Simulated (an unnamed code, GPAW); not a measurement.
# naphthalene-2,7-dithiol between two Pt chains: relaxation, then transmission at several levels, part 2 of 4

Aim: the conductance of naphthalene-2,7-dithiol between two Pt chains after relaxation, and whether geometry, basis or functional moves it most.

GPAW 26.7.0 and the unnamed code; unnamed-code plane waves; relaxation of the junction with the lead ends held (the session's first sound run).

So far. Step 2 (Relaxation): The relaxation lowered the energy of the cell by 3.30 eV.

## (3) Plane-wave reference (PBE)

A plane-wave run comes first: its basis does not favour the atoms, so it serves as the reference for the orbital bases.

This step: unnamed-code plane waves; Landauer transmission by layers, zero bias (unnamed code).

input.yaml reads:

```yaml
crystal:
  lattice:
    - [18.1466381206, 0.0, 0.0]
    - [0.0, 9.6062663766, 0.0]
    - [0.0, 0.0, 43.867375686]
  atoms:
    - { symbol: Pt, position: [0.5, 0.5, 0.027355181] }
    - { symbol: Pt, position: [0.5, 0.5, 0.0820655429] }
    - { symbol: Pt, position: [0.5, 0.5, 0.1367759048] }
    - { symbol: Pt, position: [0.5, 0.5, 0.1914862667] }
    - { symbol: Pt, position: [0.5, 0.5, 0.2461966286] }
    - { symbol: Pt, position: [0.5, 0.5, 0.3009069905] }
    - { symbol: Pt, position: [0.5900183345, 0.3913829268, 0.3322235566] }
    - { symbol: Pt, position: [0.559088052, 0.2235844136, 0.3702955209] }
    - { symbol: S, position: [0.6099479339, 0.1484882946, 0.4112086756] }
    - { symbol: H, position: [0.492886445, 0.3596131033, 0.4226146795] }
    - { symbol: C, position: [0.5741984824, 0.2272679201, 0.4443592768] }
    - { symbol: C, position: [0.5152866858, 0.3252376005, 0.4444107712] }
    - { symbol: H, position: [0.4426774092, 0.4499924849, 0.4714890354] }
    - { symbol: H, position: [0.6507480067, 0.1098521358, 0.4718464273] }
    - { symbol: C, position: [0.6048702116, 0.1834777311, 0.4718605439] }
    - { symbol: C, position: [0.4877339837, 0.3746227565, 0.4715681846] }
    - { symbol: C, position: [0.5159687026, 0.3281267736, 0.4999704806] }
    - { symbol: C, position: [0.5759120819, 0.2303522008, 0.5000287213] }
    - { symbol: C, position: [0.4870318413, 0.3738352468, 0.5283155764] }
    - { symbol: C, position: [0.6041391794, 0.1825989445, 0.5282519688] }
    - { symbol: H, position: [0.649988861, 0.1089188006, 0.5283570958] }
    - { symbol: H, position: [0.4419798317, 0.4492150409, 0.5283109828] }
    - { symbol: C, position: [0.5139070439, 0.3236845093, 0.5555191709] }
    - { symbol: C, position: [0.5728025133, 0.2256931537, 0.5556785181] }
    - { symbol: H, position: [0.4909733667, 0.3574790566, 0.5772651484] }
    - { symbol: S, position: [0.6076049951, 0.1457780713, 0.5888710072] }
    - { symbol: Pt, position: [0.556741348, 0.2214751128, 0.6297311715] }
    - { symbol: Pt, position: [0.5890287317, 0.3883513855, 0.6678057663] }
    - { symbol: Pt, position: [0.5, 0.5, 0.6990930095] }
    - { symbol: Pt, position: [0.5, 0.5, 0.7538033714] }
    - { symbol: Pt, position: [0.5, 0.5, 0.8085137333] }
    - { symbol: Pt, position: [0.5, 0.5, 0.8632240952] }
    - { symbol: Pt, position: [0.5, 0.5, 0.9179344571] }
    - { symbol: Pt, position: [0.5, 0.5, 0.972644819] }
kpoints:
  mp_grid: { grid: [1, 1, 2] }
hamiltonian:
  xc: pbe
scf:
  occupations: { method: fermi_dirac, width: 0.1 }
output:
  transmission:
    leads: [[0, 1]]
    e_range: [-2, 2]
    de: 0.025
    kmesh: [1, 1]
    reduced_basis: true
  write_potential: true
  write_density: true
  volumetric_format: npy
  elf: true
```

On the command line:

```bash
dft run input.yaml --threads 4 --pin off --max-ram 8192MiB --backend cpu --events-out ev --progress --plain --runs-dir out
```

Numbers of over 12 decimals in the logs are rounded to 6 here.

Output:

```text
Engine: dft, aarch64-unknown-linux-gnu
Pseudopotentials: kind: paw
Pseudopotential: Pt, paw, valence charge 18, recommended cutoff 420 eV (normal), Pt.paw
Pseudopotential: S, paw, valence charge 6, recommended cutoff 420 eV (normal), S.paw
Pseudopotential: H, paw, valence charge 1, recommended cutoff 420 eV (normal), H.paw
Pseudopotential: C, paw, valence charge 4, recommended cutoff 420 eV (normal), C.paw
Functional definition: PBE
  parameter kappa = 0.804
  parameter beta = 0.066725
  exchange = pbe_x(kappa = kappa, mu = beta*pi^2/3)
  correlation = pbe_c(beta = beta)
Error: memory limit exceeded: the `transmission` phase of `transmission` needs 8.91 GiB against the run's memory maximum of 8.00 GiB; largest carriers: transmission 6.81 GiB, source scf state 0.95 GiB, source scf tables 0.79 GiB, unmodelled-tail allowance 0.36 GiB; the layers of output.transmission grow with the square of the cell's cross-section: a lower cutoff or a narrower output.transmission.e_range takes less, and so, most of all in a narrow cell, does a wider de; where no e_range is typed, a fill by count is planned with a gap of 40 thermal energies
with nothing else changed it takes a maximum of at least 8.92 GiB, with nothing to spare, and 9.81 GiB leaves up to a tenth: --max-ram 9.81GiB where that set the maximum, else more of the term that did, and with no share typed, where 9.81 GiB is over 0.88 of the host's memory or its container's limit, a share of 0.88 or more that holds the maximum too (--max-ram-frac F), where one does; The budget is ten elevenths of [...]
`transmission` follows the SCF: where the deck gives it k-points, a mesh or a band count of its own, those are what to reduce (not on a resume, whose deck is fixed)
```

It took 4.9 s on 4 threads of Arm Neoverse N1, shared host; peak memory 0.55 GiB.

The input was rejected at the start.

The program's message: “Error: memory limit exceeded: the `transmission` phase of `transmission` needs 8.91 GiB against the run's memory maximum of 8.00 GiB; largest carriers: transmission 6.81 GiB, source scf state 0.95 GiB …”

## (4) GPAW, dzp

Localised orbitals split the wire into layers that couple to their neighbours alone, which is what the Green's function method needs; double zeta with polarisation is the usual level for numbers.

This step: GPAW LCAO, PAW setups; Landauer transmission from Green's functions with principal layers (ASE), zero bias (GPAW 26.7.0).

run.py reads:

```python
import json
import numpy as np
from ase import Atoms
from ase.transport.calculators import TransportCalculator
from gpaw import GPAW, FermiDirac
from gpaw.lcao.tools import get_lcao_hamiltonian
from scipy.linalg import eigh

# The junction with lead layers at both ends, along the third cell vector
device = Atoms(
    ['Pt', 'Pt', 'Pt', 'Pt', 'Pt', 'Pt', 'Pt', 'Pt', 'S', 'H', 'C', 'C', 'H', 'H', 'C', 'C', 'C', 'C', 'C', 'C', 'H', 'H', 'C', 'C', 'H', 'S', 'Pt', 'Pt', 'Pt', 'Pt', 'Pt', 'Pt', 'Pt', 'Pt'],
    positions=[
        [9.07332, 4.80313, 1.20000],
        [9.07332, 4.80313, 3.60000],
        [9.07332, 4.80313, 6.00000],
        [9.07332, 4.80313, 8.40000],
        [9.07332, 4.80313, 10.80000],
        [9.07332, 4.80313, 13.20000],
        [10.70685, 3.75973, 14.57378],
        [10.14557, 2.14781, 16.24389],
        [11.06850, 1.42642, 18.03865],
        [8.94423, 3.45454, 18.53900],
        [10.41977, 2.18320, 19.49288],
        [9.35072, 3.12432, 19.49513],
        [8.03311, 4.32275, 20.68299],
        [11.80889, 1.05527, 20.69866],
        [10.97636, 1.76254, 20.69928],
        [8.85073, 3.59873, 20.68646],
        [9.36310, 3.15207, 21.93239],
        [10.45087, 2.21282, 21.93495],
        [8.83799, 3.59116, 23.17582],
        [10.96310, 1.75409, 23.17303],
        [11.79511, 1.04630, 23.17764],
        [8.02045, 4.31528, 23.17562],
        [9.32569, 3.10940, 24.36917],
        [10.39444, 2.16807, 24.37616],
        [8.90952, 3.43404, 25.32311],
        [11.02599, 1.40038, 25.83223],
        [10.10298, 2.12755, 27.62465],
        [10.68889, 3.73061, 29.29489],
        [9.07332, 4.80313, 30.66738],
        [9.07332, 4.80313, 33.06738],
        [9.07332, 4.80313, 35.46738],
        [9.07332, 4.80313, 37.86738],
        [9.07332, 4.80313, 40.26738],
        [9.07332, 4.80313, 42.66738]],
    cell=[[18.14664, 0.0, 0.0], [0.0, 9.60627, 0.0], [0.0, 0.0, 43.86738]],
    pbc=True)

# One principal layer of the lead: the first 5 atoms of the device
lead = Atoms(
    ['Pt', 'Pt', 'Pt', 'Pt', 'Pt'],
    positions=[
        [9.07332, 4.80313, 1.20000],
        [9.07332, 4.80313, 3.60000],
        [9.07332, 4.80313, 6.00000],
        [9.07332, 4.80313, 8.40000],
        [9.07332, 4.80313, 10.80000]],
    cell=[[18.14664, 0.0, 0.0], [0.0, 9.60627, 0.0], [0.0, 0.0, 12.0]],
    pbc=True)

settings = dict(mode='lcao', basis='dzp', xc='PBE', h=0.2,
                occupations=FermiDirac(0.1), maxiter=250,
                mixer=dict(beta=0.1, nmaxold=8, weight=100.0),
                convergence=dict(density=0.0001))
energies = np.arange(-2, 2 + 1e-9, 0.025)
eta = 0.0001
n1, n2 = 1, 1
# k and -k transmit alike, so half of the mesh across the current serves
mesh = [(i, j) for i in range(n1) for j in range(n2) if (i, j) <= (-i % n1, -j % n2)]
weights = np.array([1 if (i, j) == (-i % n1, -j % n2) else 2 for i, j in mesh]) / (n1 * n2)

# [... helper functions left out ...]
fermi_lead = ground_state(lead, (1, 1, 10), 'lead.txt')
fermi_device = ground_state(device, (1, 1, 2), 'device.txt')
# [... loop over the mesh left out, but for ...]
        # Shift the lead onto the potential of the device's first layer
        shift = ((H[:, 0, 0] - H0[:, 0, 0]) / S0[0, 0]).real.mean()
# [...]
kT = 8.617333e-5 * 300
bias = [0.1, 0.2, 0.5, 1.0, 1.5, 2.0]
# [... integrals and printing left out ...]
```

On the command line:

```bash
OMP_NUM_THREADS=1 OPENBLAS_NUM_THREADS=1 python run.py
```

Output:

```text
basis functions: device 618, principal layer 135
Fermi level: lead -5.2592 eV, device -4.7584 eV; lead shifted by -0.0229 eV
largest coupling past the next layer 8.09e-06 eV, largest misfit of the first layer 0.184 eV
  E-E_F (eV)   T (one spin)  [channel counts left out]
    -2.000    8.3190e-01
    -1.975    9.4899e-01
    -1.950    9.9507e-01
    -1.925    9.9777e-01
    -1.900    9.9803e-01
    -1.875    9.5866e-01
    -1.850    7.8041e-01
    -1.825    5.1538e-01
    -1.800    3.1911e-01
    -1.775    2.2548e-01
    -1.750    2.1888e-01
    -1.725    2.1674e-01
    -1.700    1.6402e-01
    -1.675    1.5077e-01
    -1.650    1.8527e-01
    -1.625    3.2384e-01
[...]
1.825    7.7070e-04
     1.850    7.2076e-04
     1.875    6.7649e-04
     1.900    6.3718e-04
     1.925    6.0224e-04
     1.950    5.7117e-04
     1.975    5.4352e-04
     2.000    5.1893e-04
conductance at 300 K: 0.012984 G0 a cell; thermopower -22.43 uV/K
current from the zero-bias T(E) at 0.1 V: 0.1017 uA
current from the zero-bias T(E) at 0.2 V: 0.20892 uA
current from the zero-bias T(E) at 0.5 V: 0.53251 uA
current from the zero-bias T(E) at 1.0 V: 1.09 uA
current from the zero-bias T(E) at 1.5 V: 1.7675 uA
current from the zero-bias T(E) at 2.0 V: 2.5349 uA
```

Numbers from this step:

```yaml
conductance: 0.01298 G₀
thermopower: -22.43 μV/K
largest_coupling_past_the_next_principal_layer: 8.09e-6 eV
largest_misfit_of_the_first_principal_layer: 0.1836 eV
shift_that_aligns_the_lead: -0.02294 eV
basis_functions_of_the_junction: 618
basis_functions_of_a_principal_layer: 135
transmission_at_the_fermi_level_one_spin: 0.01254
```

One spin. The transmission, zone mean by energy, zero at the Fermi level:

```
energy (eV)  transmission, zone mean
     -2.000                    0.832
     -1.900                    0.998
     -1.800                    0.319
     -1.600                    0.820
     -1.575                    0.887
     -1.400                    0.341
     -1.300                    0.992
     -1.200                    0.420
     -1.000                   0.0383
     -0.800                   0.0276
     -0.600                   0.0324
     -0.400                   0.0187
     -0.200                  0.00422
      0.000                   0.0125
      0.200                   0.0247
      0.400                   0.0104
      0.600                  0.00341
      0.800                  0.00391
      1.000                   0.0121
      1.200                   0.0112
      1.400                  0.00431
      1.600                  0.00167
      1.800                   8.3e-4
      2.000                   5.2e-4
```

Not self-consistent under bias; the bias window is split evenly. The current through one cell, from the zero-bias transmission by bias:

```
bias (V)  current through one cell, from the zero-bias transmission (μA)
   0.100                                                           0.102
   0.200                                                           0.209
   0.500                                                           0.533
   1.000                                                            1.09
   1.500                                                            1.77
   2.000                                                            2.53
```

The transmission of the three most open eigenchannels by energy, zero at the Fermi level:

```
energy (eV)  channel 1  channel 2  channel 3
     -2.000      0.830    0.00215     2.0e-7
     -1.800      0.311    0.00861     7.7e-7
     -1.600      0.820     1.4e-5     7.3e-6
     -1.400      0.341     1.3e-4     4.3e-6
     -1.200      0.417    0.00166     5.6e-4
     -1.000     0.0357    0.00148     6.9e-4
     -0.800     0.0260    0.00126     2.5e-4
     -0.600     0.0308     1.0e-3     3.6e-4
     -0.400     0.0133    0.00480     6.0e-4
     -0.200    0.00288    0.00129     4.0e-5
      0.000     0.0123     2.2e-4     2.5e-6
      0.200     0.0247     9.0e-6     9.7e-7
      0.400     0.0104     5.8e-7     4.1e-8
      0.600    0.00341     2.4e-7     1.9e-9
      0.800    0.00391          0          0
      1.000     0.0121          0          0
      1.200     0.0112          0          0
      1.400    0.00431          0          0
      1.600    0.00167          0          0
      1.800     8.3e-4          0          0
      2.000     5.2e-4          0          0
```

Couplings past the next layer reach 8.1e-6 eV, small enough to drop; the matrix elements of the cell's first layer differ from the bulk lead's by up to 0.18 eV. That layer keeps its own values in the calculation, and only beyond it is the lead taken as perfect. The Fermi levels of lead and junction count from different zeros of potential, one for each periodic cell; with both set to zero, the small remaining shift is what aligns them. Without spin-orbit coupling, which is large for these atoms, channel counts and T are those of the scalar-relativistic bands. By hand: G = 0.01298 × 77.48 μS = 1.01 μS, a resistance of 994 kΩ; at 0.1 V a linear junction would pass 0.101 μA, and the integral over the bias window gives 0.102 μA. Mott's formula, S = -(π²/3)(k_B²T/e) d ln T/dE, has the prefactor 7.33 μV/K·eV at 300 K; T = 0.01194 at -0.025 eV and 0.01342 at 0.025 eV give a slope of 2.34 per eV and S = -17.1 μV/K, beside -22.4 μV/K from the thermal integral, which interpolates the same grid.

## (5) GPAW, szp: basis = "szp(dzp)"

The second zeta is dropped, the polarisation orbitals stay.

Edit run.py of step 4 so:

```diff
@@ -61,3 +61,3 @@
 
-settings = dict(mode='lcao', basis='dzp', xc='PBE', h=0.2,
+settings = dict(mode='lcao', basis='szp(dzp)', xc='PBE', h=0.2,
                 occupations=FermiDirac(0.1), maxiter=250,
```

Output:

```text
basis functions: device 372, principal layer 75
Fermi level: lead -5.3868 eV, device -5.0918 eV; lead shifted by -0.0216 eV
largest coupling past the next layer 8.13e-06 eV, largest misfit of the first layer 0.194 eV
  E-E_F (eV)   T (one spin)  [channel counts left out]
    -2.000    9.5474e-01
    -1.975    9.8745e-01
    -1.950    9.9147e-01
    -1.925    9.7196e-01
    -1.900    8.8365e-01
    -1.875    6.9664e-01
    -1.850    4.8389e-01
    -1.825    3.2451e-01
    -1.800    2.2699e-01
    -1.775    1.7168e-01
    -1.750    1.4203e-01
    -1.725    1.2960e-01
    -1.700    1.4180e-01
    -1.675    3.0432e-01
    -1.650    8.5155e-01
    -1.625    9.5366e-01
[...]
1.825    9.2214e-04
     1.850    7.8575e-04
     1.875    5.8905e-04
     1.900    1.3369e-04
     1.925    3.4091e-03
     1.950    1.3646e-03
     1.975    1.0755e-03
     2.000    9.4368e-04
conductance at 300 K: 0.018021 G0 a cell; thermopower -29.08 uV/K
current from the zero-bias T(E) at 0.1 V: 0.14008 uA
current from the zero-bias T(E) at 0.2 V: 0.28108 uA
current from the zero-bias T(E) at 0.5 V: 0.62845 uA
current from the zero-bias T(E) at 1.0 V: 1.0399 uA
current from the zero-bias T(E) at 1.5 V: 1.3317 uA
current from the zero-bias T(E) at 2.0 V: 1.6011 uA
```

Numbers from this step:

```yaml
conductance: 0.01802 G₀
thermopower: -29.08 μV/K
largest_coupling_past_the_next_principal_layer: 8.13e-6 eV
largest_misfit_of_the_first_principal_layer: 0.1941 eV
shift_that_aligns_the_lead: -0.02165 eV
basis_functions_of_the_junction: 372
basis_functions_of_a_principal_layer: 75
transmission_at_the_fermi_level_one_spin: 0.01775
```

One spin. Transmission, zone mean against energy, zero at the Fermi level:

```
energy (eV)  transmission, zone mean
     -2.000                    0.955
     -1.950                    0.991
     -1.800                    0.227
     -1.625                    0.954
     -1.600                    0.631
     -1.500                    0.981
     -1.400                   0.0216
     -1.200                   0.0487
     -1.000                  0.00636
     -0.800                   0.0106
     -0.600                   0.0117
     -0.400                   0.0135
     -0.200                  0.00360
      0.000                   0.0178
      0.200                   0.0239
      0.400                  0.00687
      0.600                  0.00209
      0.800                  0.00320
      1.000                  0.00882
      1.200                   0.0110
      1.400                  0.00560
      1.600                  0.00232
      1.800                  0.00104
      2.000                   9.4e-4
```

Not self-consistent under bias; the bias window is split evenly. Table of current through one cell, from the zero-bias transmission by bias:

```
bias (V)  current through one cell, from the zero-bias transmission (μA)
   0.100                                                           0.140
   0.200                                                           0.281
   0.500                                                           0.628
   1.000                                                            1.04
   1.500                                                            1.33
   2.000                                                            1.60
```

Table of transmission of the three most open eigenchannels by energy, zero at the Fermi level:

```
energy (eV)  channel 1  channel 2  channel 3
     -2.000      0.953    0.00125     4.0e-8
     -1.900      0.882    0.00169     7.0e-8
     -1.800      0.224    0.00315     1.3e-7
     -1.700     0.0951     0.0467     2.3e-7
     -1.600      0.630     1.6e-4     4.2e-7
     -1.500      0.981     1.3e-6     1.1e-6
     -1.400     0.0215     1.8e-5     1.2e-5
     -1.300     0.0189     7.9e-5     1.3e-5
     -1.200     0.0479     6.4e-4     1.1e-4
     -1.100    0.00704    0.00406     8.9e-5
     -1.000    0.00402    0.00178     4.3e-4
     -0.900    0.00655    0.00116     4.5e-4
     -0.800    0.00945     5.7e-4     5.2e-4
     -0.700    0.00753     6.4e-4     3.9e-4
     -0.600     0.0106     6.2e-4     3.9e-4
     -0.500     0.0214     5.7e-4     2.5e-4
     -0.400     0.0109    0.00170     8.8e-4
     -0.300    0.00282    0.00251     4.4e-4
     -0.200    0.00208    0.00145     7.2e-5
     -0.100     0.0107     5.2e-4     8.2e-6
      0.000     0.0176     1.8e-4     1.5e-6
      0.100     0.0264     4.2e-5     5.5e-7
      0.200     0.0239     6.4e-6     3.3e-7
      0.300     0.0139     3.6e-7     2.7e-7
      0.400    0.00687     1.8e-7     5.7e-8
      0.500    0.00366     1.2e-7     1.3e-8
      0.600    0.00209     6.7e-8     3.0e-9
      0.700    0.00163          0          0
      0.800    0.00320          0          0
      0.900    0.00561          0          0
      1.000    0.00882          0          0
      1.100     0.0113          0          0
      1.200     0.0110          0          0
      1.300    0.00840          0          0
      1.400    0.00560          0          0
      1.500    0.00358          0          0
      1.600    0.00232          0          0
      1.700    0.00156          0          0
      1.800    0.00104          0          0
      1.900     1.3e-4    2.1e-12          0
      2.000     9.4e-4          0          0
```

The conductance, 0.0180 G₀, lies 39 % above that of the dzp run.

[end of part 2 of 4]

[Logs are printed without paths, hosts, clocks, repeated set-up lines and the standing remarks that a program may print on its own settings, such as how far it seeks lower states.]

[Hosts, paths, dates, database ids (printed as entryN), source tags and the programs' standing remarks are cut or masked in the printed files.]
